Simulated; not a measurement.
# Sc(0001) / 5.5 Å vacuum / Hf(0001): current against voltage, part 2 of 2

Wanted: I(V), the biased transmission and the potential profile of Sc(0001) / 5.5 Å vacuum / Hf(0001).

unnamed code; plane-wave DFT, PBE, PAW files; density and current solved under bias between two reservoirs (Landauer), atoms on ideal sites; PAW set soft_1.

So far: The structure; Under bias.

### Step 2. Under bias (continued)

Electrostatic potential energy in the ca plane at fractional y = 0.333, with atoms of Sc and Hf within 0.2 Å of it. With pseudopotentials it is smooth inside the atoms' cores, unlike the true potential.

Ten even steps from '0' (-35 eV) to '9' (14 eV), each cell a mean:
```
45789988899986546889999999986435788888888643
01479999999873002689999999863222589999987322
00379999999861000589999999852342379999986235
00379999999862001589999999862232479999986323
23689999999975224789999999874223689988987532
67899988889988767899999999987667888877888766
88999877789999888999999999998888998766789988
99999876688999999999999999999999998656789999
88899887789998888899999999998778898767888887
```
Columns run along c (16.0 Å, from fractional 0.38 to 0.62 of the cell; values clipped at the 3rd and 97th percentile), rows up along a (3.3 Å). Atoms in or near the plane, at fractional coordinates: Sc at (0.46, 0.67), Hf at (0.54, 0.67), Hf at (0.61, 0.67).

ELF in the ca plane at fractional y = 0.333, with atoms of Sc and Hf within 0.2 Å of it. It is the smooth field of the valence electrons, not physical close to the nuclei.

Ten even steps from '0' (0.04) to '9' (0.86), each cell a mean:
```
54113311123312453001110111112553123211231245
67513555566216667300000111026998325655532589
15612788886137327500000010038999526888733799
36612677776126547400000010027999426777632799
76313433344214665100110111014775224433431477
21123211112321221011110122211232232111122122
12353112101443212233210123432223431122124322
23453112201454323443210124443234531132124433
00133101002431110122210123321111331111123211
```
Columns run along c (16.0 Å, from fractional 0.38 to 0.62 of the cell), rows up along a (3.3 Å). Atoms in or near the plane, at fractional coordinates: Sc at (0.46, 0.67), Hf at (0.54, 0.67), Hf at (0.61, 0.67).

The biased cycles converged, and the potential of a lead differs from one period to the next by at most 140 meV, more than the few hundredths of an eV wanted.

By hand: at 1 V the transmission averages 0.0526 per spin between −V/2 and V/2, so I ≈ G0 T V = 7.748×10⁻⁵ S × 0.0526 × 1 V = 4.1e-6 A, against 4.2e-6 A from the program's sum.

### Step 3. Slope of the curve

This step: plane-wave DFT, PBE, PAW files; density and current solved under bias between two reservoirs (Landauer), differences of the sweep; PAW set soft_1.

The dI/dV by differences by bias:

| bias (V) | dI/dV by differences (G0 a cell) |
| --- | --- |
| -0.750 | 0.196 |
| -0.250 | 0.0473 |
| 0.250 | 0.0257 |
| 0.750 | 0.0839 |

Rectification, by row:

| \|V\| (V) | I(+V) / \|I(-V)\| |
| --- | --- |
| 0.5 | 0.5429 |
| 1 | 0.4499 |

### Step 4. The same junction, with changed settings

The same run once more with an input made wrong on purpose.

This step: plane-wave DFT, PBE, PAW files; density and current solved under bias between two reservoirs (Landauer), atoms on ideal sites; changed: output.current_voltage.bias = [5].

input.yaml reads:

```yaml
crystal:
  lattice:
    - [3.3088, 0.0, 0.0]
    - [-1.6544, 2.865504856, 0.0]
    - [0.0, 0.0, 66.8104771126]
  atoms:
    - { symbol: Sc, position: [0.3333333333, 0.6666666667, 0.1047739861] }
    - { symbol: Sc, position: [0.6666666667, 0.3333333333, 0.1441989403] }
    - { symbol: Sc, position: [0.3333333333, 0.6666666667, 0.1836238945] }
    - { symbol: Sc, position: [0.6666666667, 0.3333333333, 0.2230488487] }
    - { symbol: Sc, position: [0.3333333333, 0.6666666667, 0.2624738029] }
    - { symbol: Sc, position: [0.6666666667, 0.3333333333, 0.3018987571] }
    - { symbol: Sc, position: [0.3333333333, 0.6666666667, 0.3413237113] }
    - { symbol: Sc, position: [0.6666666667, 0.3333333333, 0.3807486655] }
    - { symbol: Sc, position: [0.3333333333, 0.6666666667, 0.4201736197] }
    - { symbol: Sc, position: [0.6666666667, 0.3333333333, 0.4595985739] }
    - { symbol: Hf, position: [0.6666666667, 0.3333333333, 0.5419209915] }
    - { symbol: Hf, position: [0.3333333333, 0.6666666667, 0.5772514937] }
    - { symbol: Hf, position: [0.6666666667, 0.3333333333, 0.612581996] }
    - { symbol: Hf, position: [0.3333333333, 0.6666666667, 0.6479124982] }
    - { symbol: Hf, position: [0.6666666667, 0.3333333333, 0.6832430005] }
    - { symbol: Hf, position: [0.3333333333, 0.6666666667, 0.7185735027] }
    - { symbol: Hf, position: [0.6666666667, 0.3333333333, 0.7539040049] }
    - { symbol: Hf, position: [0.3333333333, 0.6666666667, 0.7892345072] }
    - { symbol: Hf, position: [0.6666666667, 0.3333333333, 0.8245650094] }
    - { symbol: Hf, position: [0.3333333333, 0.6666666667, 0.8598955117] }
    - { symbol: Hf, position: [0.6666666667, 0.3333333333, 0.8952260139] }
kpoints:
  mp_grid: { grid: [7, 7, 1] }
hamiltonian:
  xc: pbe
  pseudopotentials: { kind: paw, paw: { folder: soft_1 } }
scf:
  occupations: { method: fermi_dirac, width: 0.1 }
  max_iter: 80
output:
  current_voltage:
    leads: [[4, 6], [14, 16]]
    bias: [5]
    kmesh: [14, 14]
    de: 0.036
    electrode_ends: [9, 10]
  write_potential: true
  write_density: true
  volumetric_format: npy
```

Command:

```console
> dft run input.yaml --threads 8 --pin off --max-ram 15360MiB --backend cpu --events-out ev --progress --plain --runs-dir out
```

Numbers of over 12 decimals in the logs are rounded to 6 here.

What it wrote:

```text
Error: invalid value for `output.current_voltage.bias`: must be finite and in [-4, 4]; got 5 V
```

Wall time 0.04 s (8 threads of AMD EPYC 9B45 (Zen 5), shared host); peak memory 0.081 GiB.

The program refused the input before any cycle.

The program's message: “Error: invalid value for `output.current_voltage.bias`: must be finite and in [-4, 4]; got 5 V”

The change that led to it: output.current_voltage.bias = [5].

### Step 5. Summary of results

```json
{"conductance at 0 V": "1.3e13 S/m²", "current density at -1 V": "-9.95e13 A/m²", "current density at -0.5 V": "-1.93e13 A/m²", "current density at 0.5 V": "1.05e13 A/m²", "current density at 1 V": "4.48e13 A/m²", "voltage drop at 1 V": "0.926 V"}
```

In words: The junction passes 4.5e13 A/m² at 1 V and has a conductance of 1.3e13 S/m² at 0 V. With 0.016 G0 per surface cell the junction is in the tunnelling regime. 92.6 % of the bias falls between the cuts in the two leads at 1 V, the rest at the reservoirs. The conductance at 0 V is 0.61 times I/V at 0.5 V: the 0 V transmission averaged over ±0.25 eV is 0.015; the step from there to 0.026 is the change of the transmission under bias. The leads' potential fails to repeat by up to 140 meV, more than the few hundredths of an eV wanted. On every other k-point the current differs by up to 60 % (at 0.5 V), so these currents give the order of magnitude alone. Spin-orbit coupling is left out, which matters for Hf. Hf(0001) is stretched by 3.5 % in plane to fit Sc(0001), at its own atomic volume.

[Logs are printed without paths, hosts, clocks, repeated set-up lines and the standing remarks that a program may print on its own settings, such as how far it seeks lower states.]

[Hosts, paths, dates, database ids (printed as entryN), source tags and the programs' standing remarks are cut or masked in the printed files.]
